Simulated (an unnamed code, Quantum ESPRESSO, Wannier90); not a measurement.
# Ballistic channels from Wannier functions: straight Zr chain, spacing 2.42 Å, part 2 of 6

How many channels does the wire offer, and does a small Wannier basis get them right? The wire: straight Zr chain, spacing 2.42 Å.

Quantum ESPRESSO 7.5 and Wannier90 3.1.0; plane-wave DFT, PBE, GBRV ultrasoft pseudopotentials; cross-check by the unnamed code with PAW datasets.

So far. Step 2 (SCF with pw.x): The run needed 15 iterations to bring the estimated error under 1e-07 Ry.

## (6) Localisation, bands and conductance, with dis_win_max − E_F = 9.0

Level of this step: maximally localised Wannier functions and ballistic conductance; plane-wave DFT, PBE, GBRV ultrasoft pseudopotentials (Wannier90).

File wan_try.win:

```
num_wann = 9
num_bands = 35
num_iter = 200
num_print_cycles = 20
conv_tol = 1e-8
conv_window = 5
guiding_centres = true
dis_num_iter = 1500
dis_conv_tol = 1e-8
dis_win_min = -11.8757
dis_win_max = 8.1243
dis_froz_max = 0.6243
search_shells = 120
fermi_energy = -0.8757

transport = true
transport_mode = bulk
one_dim_axis = z
dist_cutoff = 16.83
dist_cutoff_mode = one_dim
tran_win_min = -4.0
tran_win_max = 2.0
tran_energy_step = 0.02

bands_plot = true
bands_num_points = 96
begin kpoint_path
G 0.0 0.0 0.0 Z 0.0 0.0 0.5
end kpoint_path

begin projections
Zr:s;p;d
end projections

begin unit_cell_cart
ang
  8.0000000000 0.0000000000 0.0000000000
  0.0000000000 8.0000000000 0.0000000000
  0.0000000000 0.0000000000 2.4180000000
end unit_cell_cart

begin atoms_frac
  Zr 0.0000000000 0.0000000000 0.0000000000
end atoms_frac

mp_grid = 1 1 14
begin kpoints
  0.0 0.0 0.0000000000
  0.0 0.0 0.0714285714
  0.0 0.0 0.1428571429
  0.0 0.0 0.2142857143
  0.0 0.0 0.2857142857
  0.0 0.0 0.3571428571
  0.0 0.0 0.4285714286
  0.0 0.0 0.5000000000
  0.0 0.0 0.5714285714
  0.0 0.0 0.6428571429
  0.0 0.0 0.7142857143
  0.0 0.0 0.7857142857
  0.0 0.0 0.8571428571
  0.0 0.0 0.9285714286
end kpoints
```

The run is started by

```
$ OMP_NUM_THREADS=1 wannier90.x wan_try > wan_try.run.log
```

Log:

```text
+---------------------------------------------------+
             |                                                   |
             |                   WANNIER90                       |
             |                                                   |
             +---------------------------------------------------+
             |                                                   |
             |        Welcome to the Maximally-Localized         |
             |        Generalized Wannier Functions code         |
[...]
|  Wannier90 Developer Group:                       |
             |    Giovanni Pizzi    (EPFL)                       |
             |    Valerio Vitale    (Cambridge)                  |
             |    David Vanderbilt  (Rutgers University)         |
             |    Nicola Marzari    (EPFL)                       |
             |    Ivo Souza         (Universidad del Pais Vasco) |
             |    Arash A. Mostofi  (Imperial College London)    |
             |    Jonathan R. Yates (University of Oxford)       |
[...]
|  For the full list of Wannier90 3.x authors,      |
             |  please check the code documentation and the      |
             |  README on the GitHub page of the code            |
[...]
|  Please cite                                      |
[...]
|  [ref] "Wannier90 as a community code:            |
             |        new features and applications",            |
             |        G. Pizzi et al., J. Phys. Cond. Matt. 32,  |
             |        165902 (2020).                             |
[...]
|  in any publications arising from the use of      |
             |  this code. For the method please cite            |
[...]
|  [ref] "Maximally Localized Generalised Wannier   |
             |         Functions for Composite Energy Bands"     |
             |         N. Marzari and D. Vanderbilt              |
             |         Phys. Rev. B 56 12847 (1997)              |
[...]
|  [ref] "Maximally Localized Wannier Functions     |
             |         for Entangled Energy Bands"               |
             |         I. Souza, N. Marzari and D. Vanderbilt    |
             |         Phys. Rev. B 65 035109 (2001)             |
[...]
| Copyright (c) 1996-2020                           |
             |        The Wannier90 Developer Group and          |
             |        individual contributors                    |
[...]
|      Release: 3.1.0        5th March    2020      |
[...]
| This program is free software; you can            |
[...]
|                        Shell   # Nearest-Neighbours                        |
 |                        -----   --------------------                        |
 |                          1               2                                 |
 |                          5               4                                 |
[...]
| Completeness relation is fully satisfied [Eq. (B1), PRB 56, 12847 (1997)]  |
[...]
|                  b_k Vectors (Ang^-1) and Weights (Ang^2)                  |
 |                  ----------------------------------------                  |
 |            No.         b_k(x)      b_k(y)      b_k(z)        w_b           |
 |            ---        --------------------------------     --------        |
 |             1         0.000000    0.000000    0.185608    14.513726        |
 |             2         0.000000    0.000000   -0.185608    14.513726        |
 |             3         0.785398    0.000000    0.000000     0.810569        |
 |             4         0.000000    0.785398    0.000000     0.810569        |
 |             5         0.000000   -0.785398    0.000000     0.810569        |
 |             6        -0.785398    0.000000    0.000000     0.810569        |
[...]
|                           b_k Directions (Ang^-1)                          |
 |                           -----------------------                          |
 |            No.           x           y           z                         |
 |            ---        --------------------------------                     |
 |             1         0.000000    0.000000    0.185608                     |
 |             2         0.785398    0.000000    0.000000                     |
 |             3         0.000000    0.785398    0.000000                     |
[...]
 *============================================================================*

 Starting a new Wannier90 calculation ...

 Reading overlaps from wan_try.mmn

 Reading projections from wan_try.amn

 *------------------------------- DISENTANGLE --------------------------------*
 +----------------------------------------------------------------------------+
 |                              Energy  Windows                               |
 |                              ---------------                               |
 |                   Outer:  -11.87570  to    8.12430  (eV)                   |
 |                   Inner:  -11.87570  to    0.62430  (eV)                   |
 +----------------------------------------------------------------------------+
 Error at k-point    8 ndimwin  8 num_wann  9
 Exiting.......
 dis_windows: Energy window contains fewer states than number of target WFs
[the rest left out]
[key lines of the parts left out:]
|  Fermi energy (eV)                         :            -0.876             |
```

The program refused the input before any cycle.

The fault put into the input: an outer window with fewer states than Wannier functions at some k (dis_win_max − E_F = 9.0).

The outer window must hold at least num_wann states at every k: widen it, with enough bands computed to fill it.

(Part 2 of 6 ends here.)

[Logs are printed without paths, hosts, clocks, repeated set-up lines and the standing remarks that a program may print on its own settings, such as how far it seeks lower states.]

[Hosts, paths, dates, database ids (printed as entryN), source tags and the programs' standing remarks are cut or masked in the printed files.]

[Maps of the electrostatic potential energy from the unnamed code leave out the sawtooth potential of an applied field or a dipole correction, so their vacuum need not be flat; planar profiles and work functions include it.]
